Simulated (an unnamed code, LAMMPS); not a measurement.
# Ionic liquid MMIM+ triflate with Li salt at 300 K (129 atoms): a short ab initio trajectory, part 2 of 3

How do the atoms of ionic liquid MMIM+ triflate with Li salt at 300 K (129 atoms) move, and what local order do they keep?

unnamed code; Kohn-Sham DFT, LDA, PAW (set soft_2), plane waves.

The cell: 31 C, 10 N, 45 H, 18 O, 6 S, 18 F and 1 Li. The network of contacts between molecules at the start is that of the classical potential that made the cell. The functional has no dispersion term. The density was typed from a rule of thumb and may lie off the real one at this temperature. Sampling is at Γ alone, for a cell whose shortest periodic width is 12 Å.

So far. Step 3 (Single point at the start): Neighbours are counted within 1.34 Å (H-C), 1.77 Å (C-C), 1.62 Å (C-F), 1.79 Å (C-N), 2.21 Å (C-S), 1.88 Å (O-S), 2.27 Å (O-Li).

## Step 4: Dynamics started at 300 K

Without a thermostat the total energy must stay constant, which tests forces and time step. The time step is 0.5 fs, short enough for the stretching of bonds to hydrogen.

input.yaml

```yaml
crystal:
  lattice:
    - [11.59625, 0.0, 0.0]
    - [0.0, 11.59625, 0.0]
    - [0.0, 0.0, 11.59625]
  atoms:
    [... the 129 atom lines of step 3 ...]
kpoints:
  mp_grid: { grid: [1, 1, 1] }
hamiltonian:
  xc: lda
scf:
  occupations: { method: fixed }
output:
  forces: true
md:
  timestep: 0.5
  n_steps: 276
  ensemble: nve
  temperature: 300
  initial_velocities: maxwell_boltzmann
  seed: 7479
```

The run is started by

```console
dft run input.yaml --threads 4 --pin off --max-ram 8192MiB --backend cpu --events-out ev --progress --plain --runs-dir out
```

Numbers of over 12 decimals in the logs are rounded to 6 here.

The program printed:

```text
Warning: md: disabling space-group detection — thermal motion breaks the input geometry's symmetry, so no spatial operation reduces the k-mesh or symmetrises the density; time reversal is kept, so that k and −k are solved as one point where they differ and the mesh holds both, and exact exchange and, on two spinor components, a DFT+U term hold to it where the run has them: [...]
[...]
Crystal: 129 atoms, lattice volume = 1559.383 Å³
Basis set: ecut = 420 eV, 30551 PW (Γ)
Bands: 375, of which v1, the nominal top of the filled ones, is band 246 counted from 1 (245 counted from 0)
Symmetry: 1 space group operations
k-points: 1
[...]
SCF iter   1: F=—  HF=-41653.507934 eV  |F-HF|=—  |Δ(HF+E_count)|=         —  Δρ=1.04e-2  dr2=1.35e0  ethr=1.77e-3  ⟨swp⟩=4.0  Hψ=1257  notcnv=0  defer=124
[...]
SCF iter  11: F=-41653.040621 eV  HF=-41653.040620 eV  |F-HF|=3.31e-8  |Δ(HF+E_count)|=   1.05e-7  Δρ=1.32e-6  dr2=2.93e-8  ethr=2.03e-11  ⟨swp⟩=5.0  Hψ=1017  notcnv=0
SCF 1 converged in 11 iterations: F = -41653.040621 eV  dr2 = 2.93e-8
[...]
md step     0: t =     0.00 fs  T =   300.0 K  F+E_penalty+E_count = -41653.04062052 eV  E_kin = 4.963584 eV  conserved = -41648.07703656 eV  (11 SCF iters)
[... from here on, the SCF cycles and remarks between the steps are left out ...]
md step     1: t =     0.50 fs  T =   297.8 K  F+E_penalty+E_count = -41653.00365141 eV  E_kin = 4.927768 eV  conserved = -41648.07588365 eV  (8 SCF iters)
md step     2: t =     1.00 fs  T =   303.2 K  F+E_penalty+E_count = -41653.09449207 eV  E_kin = 5.016634 eV  conserved = -41648.07785815 eV  (8 SCF iters)
md step     3: t =     1.50 fs  T =   314.3 K  F+E_penalty+E_count = -41653.28200115 eV  E_kin = 5.200011 eV  conserved = -41648.08198981 eV  (9 SCF iters)
md step     4: t =     2.00 fs  T =   327.3 K  F+E_penalty+E_count = -41653.50089655 eV  E_kin = 5.414795 eV  conserved = -41648.08610183 eV  (9 SCF iters)
md step     5: t =     2.50 fs  T =   338.2 K  F+E_penalty+E_count = -41653.68430755 eV  E_kin = 5.595927 eV  conserved = -41648.08838100 eV  (5 SCF iters)
md step     6: t =     3.00 fs  T =   344.7 K  F+E_penalty+E_count = -41653.79178374 eV  E_kin = 5.703432 eV  conserved = -41648.08835178 eV  (4 SCF iters)
md step     7: t =     3.50 fs  T =   346.4 K  F+E_penalty+E_count = -41653.81816583 eV  E_kin = 5.731543 eV  conserved = -41648.08662300 eV  (4 SCF iters)
md step     8: t =     4.00 fs  T =   344.6 K  F+E_penalty+E_count = -41653.78585253 eV  E_kin = 5.701719 eV  conserved = -41648.08413380 eV  (4 SCF iters)
md step     9: t =     4.50 fs  T =   341.4 K  F+E_penalty+E_count = -41653.73093906 eV  E_kin = 5.649277 eV  conserved = -41648.08166164 eV  (4 SCF iters)
md step    10: t =     5.00 fs  T =   339.1 K  F+E_penalty+E_count = -41653.69083945 eV  E_kin = 5.611113 eV  conserved = -41648.07972652 eV  (8 SCF iters)
md step    11: t =     5.50 fs  T =   339.5 K  F+E_penalty+E_count = -41653.69553361 eV  E_kin = 5.616871 eV  conserved = -41648.07866267 eV  (4 SCF iters)
md step    12: t =     6.00 fs  T =   343.5 K  F+E_penalty+E_count = -41653.76185968 eV  E_kin = 5.683224 eV  conserved = -41648.07863568 eV  (4 SCF iters)
md step    13: t =     6.50 fs  T =   351.2 K  F+E_penalty+E_count = -41653.89066105 eV  E_kin = 5.811069 eV  conserved = -41648.07959241 eV  (4 SCF iters)
md step    14: t =     7.00 fs  T =   361.8 K  F+E_penalty+E_count = -41654.06742374 eV  E_kin = 5.986131 eV  conserved = -41648.08129272 eV  (4 SCF iters)
md step    15: t =     7.50 fs  T =   373.7 K  F+E_penalty+E_count = -41654.26590623 eV  E_kin = 6.182439 eV  conserved = -41648.08346720 eV  (4 SCF iters)
md step    16: t =     8.00 fs  T =   384.8 K  F+E_penalty+E_count = -41654.45252308 eV  E_kin = 6.366610 eV  conserved = -41648.08591303 eV  (4 SCF iters)
md step    17: t =     8.50 fs  T =   393.0 K  F+E_penalty+E_count = -41654.59016203 eV  E_kin = 6.501813 eV  conserved = -41648.08834893 eV  (4 SCF iters)
md step    18: t =     9.00 fs  T =   396.1 K  F+E_penalty+E_count = -41654.64335728 eV  E_kin = 6.553176 eV  conserved = -41648.09018096 eV  (5 SCF iters)
md step    19: t =     9.50 fs  T =   392.7 K  F+E_penalty+E_count = -41654.58785134 eV  E_kin = 6.497309 eV  conserved = -41648.09054238 eV  (5 SCF iters)
md step    20: t =    10.00 fs  T =   382.9 K  F+E_penalty+E_count = -41654.42339922 eV  E_kin = 6.334608 eV  conserved = -41648.08879113 eV  (9 SCF iters)
md step    21: t =    10.50 fs  T =   368.5 K  F+E_penalty+E_count = -41654.18242526 eV  E_kin = 6.097308 eV  conserved = -41648.08511767 eV  (4 SCF iters)
md step    22: t =    11.00 fs  T =   353.3 K  F+E_penalty+E_count = -41653.92595498 eV  E_kin = 5.845234 eV  conserved = -41648.08072089 eV  (4 SCF iters)
md step    23: t =    11.50 fs  T =   341.3 K  F+E_penalty+E_count = -41653.72437342 eV  E_kin = 5.646942 eV  conserved = -41648.07743140 eV  (5 SCF iters)
[...]
md step   269: t =   134.50 fs  T =   362.8 K  F+E_penalty+E_count = -41654.08683194 eV  E_kin = 6.002565 eV  conserved = -41648.08426725 eV  (4 SCF iters)
md step   270: t =   135.00 fs  T =   362.9 K  F+E_penalty+E_count = -41654.08771182 eV  E_kin = 6.004835 eV  conserved = -41648.08287634 eV  (8 SCF iters)
md step   271: t =   135.50 fs  T =   363.6 K  F+E_penalty+E_count = -41654.09646929 eV  E_kin = 6.015220 eV  conserved = -41648.08124901 eV  (5 SCF iters)
md step   272: t =   136.00 fs  T =   366.2 K  F+E_penalty+E_count = -41654.13909874 eV  E_kin = 6.058635 eV  conserved = -41648.08046355 eV  (4 SCF iters)
md step   273: t =   136.50 fs  T =   371.5 K  F+E_penalty+E_count = -41654.22760032 eV  E_kin = 6.146260 eV  conserved = -41648.08134020 eV  (4 SCF iters)
md step   274: t =   137.00 fs  T =   378.6 K  F+E_penalty+E_count = -41654.34831018 eV  E_kin = 6.264712 eV  conserved = -41648.08359824 eV  (4 SCF iters)
md step   275: t =   137.50 fs  T =   385.6 K  F+E_penalty+E_count = -41654.46624450 eV  E_kin = 6.380242 eV  conserved = -41648.08600296 eV  (5 SCF iters)
md step   276: t =   138.00 fs  T =   390.2 K  F+E_penalty+E_count = -41654.54335594 eV  E_kin = 6.456035 eV  conserved = -41648.08732118 eV  (9 SCF iters)
SCF converged after 9 iterations
Free energy (F): -41654.543356 eV
[...]
Internal energy: -41654.543356 eV  (E = F + TS)
E sigma→0 (E₀):  -41654.543356 eV
Fermi energy:    -0.497598 eV
[...]
--- Forces (eV/Å), atoms counted from 1 ---
  atom   1  C      1.54270209     0.83176387     0.61225849
  atom   2  N      0.69093773    -0.26207689     1.19892128
  atom   3  C      0.73967304     0.06325118    -0.62971009
  atom   4  C     -0.33533665    -1.18758838     1.80130975
  atom   5  N      1.05684940     1.24285345    -0.68127906
  atom   6  C     -0.14349212     0.62632087     0.73674389
  atom   7  C     -2.81808137     0.32692470    -1.00807277
  atom   8  H     -0.33197769    -1.11029774    -1.01694269
  atom   9  H     -0.11550858     0.78377990    -0.75714936
  atom  10  H     -0.71151084    -0.40275848     1.10610583
  atom  11  H     -0.50250187    -0.00624212     0.15486189
  atom  12  H      0.22168878     0.21950006    -0.69638730
  atom  13  H      0.63799235     0.30588647    -0.90521860
  atom  14  H     -0.38726105     0.33213763    -0.02815512
[...]
atom 128  F      0.66419344     0.45933294    -0.26226998
  atom 129  Li     0.26076275     0.42028915     0.25139772
  max |Σ_I F_I| component: 2.98e-4 eV/Å
--- MD trajectory: 276 steps, t = 0.0 → 138.0 fs ---
  final state: T = 390.2 K   F+E_penalty+E_count = -41654.54335594 eV   E_kin = 6.456035 eV
  conserved energy: peak-to-peak 1.466e-2 eV (1.136e-4 eV/atom) over 138.0 fs
```

Wall time 26 min (4 threads of Arm Neoverse V2, shared host); peak memory 1.7 GiB.

The program notes that it switched symmetry off.

The trajectory, sampled:

```tsv
time (fs)	T (K)	potential (meV/atom)	conserved (meV/atom)
0.0	300	0.0	0.00
9.0	396	-12.4	-0.10
18.5	349	-6.4	-0.03
27.5	344	-5.6	-0.02
37.0	402	-13.2	-0.09
46.0	357	-7.3	-0.01
55.0	392	-11.9	-0.07
64.5	399	-12.8	-0.04
73.5	385	-10.9	-0.05
83.0	384	-10.9	-0.06
92.0	422	-15.6	-0.02
101.0	386	-11.1	-0.08
110.5	366	-8.5	-0.05
119.5	385	-10.9	-0.02
129.0	355	-7.1	-0.03
138.0	390	-11.6	-0.08
```

Mean square displacement from the first frame to the last: C 0.31 Å², N 0.18 Å², H 1.3 Å², O 0.39 Å², S 0.20 Å², F 0.34 Å², Li 0.96 Å².

Mean square displacement against time lag:

```tsv
time lag (fs)	C (Å²)	F (Å²)	H (Å²)	Li (Å²)	N (Å²)	O (Å²)	S (Å²)
0.5	2.0e-5	1.3e-5	2.1e-4	4.1e-5	1.5e-5	1.8e-5	9.9e-6
3.0	7.0e-4	4.6e-4	0.00688	0.00147	5.3e-4	6.3e-4	3.5e-4
6.0	0.00258	0.00181	0.0215	0.00588	0.00194	0.00246	0.00134
9.0	0.00514	0.00392	0.0367	0.0131	0.00382	0.00528	0.00281
11.5	0.00746	0.00616	0.0506	0.0213	0.00546	0.00822	0.00424
14.5	0.0101	0.00929	0.0682	0.0334	0.00726	0.0122	0.00605
17.5	0.0125	0.0128	0.0810	0.0481	0.00888	0.0166	0.00783
20.0	0.0144	0.0160	0.0873	0.0622	0.0102	0.0205	0.00926
23.0	0.0167	0.0201	0.0970	0.0812	0.0121	0.0254	0.0110
26.0	0.0195	0.0247	0.113	0.102	0.0143	0.0308	0.0127
29.0	0.0227	0.0296	0.131	0.126	0.0168	0.0367	0.0147
31.5	0.0258	0.0339	0.146	0.147	0.0191	0.0420	0.0164
34.5	0.0299	0.0395	0.168	0.174	0.0216	0.0489	0.0185
37.5	0.0344	0.0453	0.193	0.204	0.0240	0.0560	0.0208
40.0	0.0382	0.0503	0.213	0.230	0.0258	0.0621	0.0227
43.0	0.0430	0.0563	0.234	0.263	0.0280	0.0696	0.0250
46.0	0.0479	0.0624	0.259	0.298	0.0303	0.0772	0.0275
49.0	0.0531	0.0686	0.288	0.335	0.0329	0.0849	0.0302
51.5	0.0577	0.0738	0.312	0.368	0.0353	0.0915	0.0327
54.5	0.0634	0.0802	0.342	0.410	0.0384	0.0996	0.0361
57.5	0.0695	0.0869	0.374	0.454	0.0416	0.108	0.0401
60.0	0.0749	0.0927	0.403	0.492	0.0443	0.116	0.0439
63.0	0.0816	0.100	0.434	0.539	0.0477	0.125	0.0487
66.0	0.0887	0.108	0.463	0.588	0.0513	0.135	0.0538
69.0	0.0960	0.115	0.496	0.638	0.0550	0.146	0.0590
```

The drift taken off is the plain mean over atoms, not the centre of mass, so with hydrogen in the cell the heavy atoms' values at short lags are too large.

Over the second half of 138 fs the temperature averages 384 K with swings of 23 K r.m.s. The conserved energy stays within 0.11 meV/atom, peak to peak. From first frame to last H has the largest mean square displacement, 1.3 Å² at the end; the farthest move is 2.74 Å. The mean temperature of 384 K lies well off the 300 K of the input: without a thermostat, the energy that the start releases heats the cell. The run spans 0.14 ps, too short for its means to be equilibrium values.

## Step 5: Distances and neighbours late in the run

The g(r) is a mean over the second half; what follows it is taken at the last frame.

Bonds before and after, by the cutoffs listed below:

```tsv
pair	bonds before	bonds after	mean before (Å)	mean after (Å)	spread before (Å)	spread after (Å)
H-C	45	45	1.087	1.094	0.034	0.027
C-C	5	5	1.362	1.350	0.009	0.020
C-F	18	18	1.373	1.351	0.024	0.038
C-N	30	30	1.392	1.389	0.053	0.054
C-S	6	6	1.856	1.866	0.019	0.027
O-S	18	18	1.453	1.451	0.018	0.024
O-Li	3	3	1.898	1.856	0.042	0.063
```

Density 1.48 g/cm³, 12.09 Å³ an atom.

Mean of 14 frames. Pair distribution functions g(r), in bins of 0.2 Å:

```tsv
r (Å)	total	H-H	H-C	H-F	H-O	H-N	H-S
0.90	0.01	0.00	0.07	0.00	0.00	0.00	0.00
1.10	2.74	0.00	16.35	0.00	0.00	0.00	0.00
1.30	1.72	0.00	0.15	0.00	0.00	0.00	0.00
1.50	1.07	0.00	0.00	0.00	0.00	0.00	0.00
1.70	0.42	3.26	0.00	0.00	0.00	0.00	0.00
1.90	0.53	2.47	0.00	0.00	0.26	0.86	0.00
2.10	1.35	0.15	0.28	0.18	0.95	12.70	0.00
2.30	0.70	0.47	0.62	0.26	1.60	1.76	0.00
2.50	0.94	1.00	0.41	0.58	1.59	0.02	0.00
2.70	1.02	1.27	1.44	0.79	1.33	0.16	0.43
2.90	0.82	1.04	1.39	0.53	0.80	0.22	1.76
3.10	0.78	0.89	1.11	0.59	0.61	0.29	1.12
3.30	1.07	1.01	1.97	0.81	0.77	1.48	1.40
3.50	0.96	1.10	0.83	0.89	1.01	0.50	1.58
3.70	0.99	1.23	0.70	0.94	0.94	0.83	1.61
3.90	0.93	1.00	1.08	0.86	0.84	1.53	1.11
4.10	1.03	0.77	1.42	1.11	1.15	1.77	0.69
4.30	1.08	1.03	1.33	1.16	1.22	1.53	1.15
4.50	1.00	0.76	1.10	0.98	1.17	0.90	1.15
4.70	0.97	0.86	0.97	1.12	1.19	0.88	0.90
4.90	1.01	1.10	0.89	1.06	1.01	0.95	0.82
5.10	1.01	1.04	0.94	1.21	0.99	0.96	1.11
5.30	1.07	1.03	0.93	1.42	0.86	0.96	1.15
5.50	1.05	0.91	1.10	1.22	0.95	1.04	1.10
5.70	1.01	0.89	0.96	1.03	1.18	0.68	0.98
```

Bonds by pair of elements; cutoffs follow the first minimum of g(r), held within bounds set by covalent radii, and pairs that aren't listed don't count as bonded:

```tsv
pair A-B	cutoff (Å)	bonds	mean length (Å)	spread (Å)	shortest (Å)	B about A	A about B
H-C	1.34	45	1.09	0.027	1.05	1	1.45
C-C	1.77	5	1.35	0.02	1.32	0.323	0.323
C-F	1.62	18	1.35	0.038	1.27	0.581	1
C-N	1.79	30	1.39	0.054	1.29	0.968	3
C-S	2.21	6	1.87	0.027	1.82	0.194	1
O-S	1.93	18	1.45	0.024	1.41	1	3
O-Li	2.43	3	1.86	0.063	1.77	0.167	3
```

How many atoms have how many bonded neighbours:

```tsv
element	mean	1	2	3	4
C	3.52	0	0	15	16
F	1	18	0	0	0
H	1	45	0	0	0
Li	3	0	0	1	0
N	3	0	0	10	0
O	1.17	15	3	0	0
S	4	0	0	0	6
```

Bond angles, per cent of each kind in bins of 5°:

```tsv
angle (°)	H-C-N	C-N-C	H-C-H	F-C-S	F-C-F
95–100	0.0	0.0	3.3	0.0	0.0
100–105	8.0	0.0	20.0	5.6	38.9
105–110	16.0	30.0	33.3	27.8	50.0
110–115	28.0	3.3	36.7	33.3	11.1
115–120	16.0	3.3	6.7	27.8	0.0
120–125	20.0	26.7	0.0	5.6	0.0
125–130	12.0	30.0	0.0	0.0	0.0
130–135	0.0	6.7	0.0	0.0	0.0
```

Bond angles (no mean is given where the spread exceeds 20°):

```tsv
angle	count	mean (°)	spread (°)
H-C-N	50	116	7.4
C-N-C	30	120	8.8
H-C-H	30	108	4.3
F-C-S	18	113	4.5
F-C-F	18	106	3
```

Bond length by coordination (bonds to H left out):

```tsv
element	coordination	atoms	mean bond length (Å)
C	3	15	1.36
C	4	16	1.47
O	1	15	1.45
O	2	3	1.66
```

Rings of the network by King's shortest-path rule, up to 12 atoms, one path for each pair of neighbours; H, halogens, alkali and alkaline-earth atoms are left out, and the last column divides by all other atoms, bonded or not:

```tsv
ring size (atoms)	rings	per network atom
5	5	0.077
```

For some of the pairs, g(r) has its first main peak near 1.8 Å (H-H), 1.1 Å (H-C), 2.3 Å (H-O) and 2.1 Å (H-N). Counting bonds as in the table, 52 % of C atoms have 4, all F atoms have 1, all H atoms have 1 and all Li atoms have 3 bonded neighbours. The H-C-N angle averages 116° with a spread of 7°. All rings counted have 5 atoms.

(Continued in part 3 of 3.)

[Logs are printed without paths, hosts, clocks, repeated set-up lines and the standing remarks that a program may print on its own settings, such as how far it seeks lower states.]

[Hosts, paths, dates, database ids (printed as entryN), source tags and the programs' standing remarks are cut or masked in the printed files.]
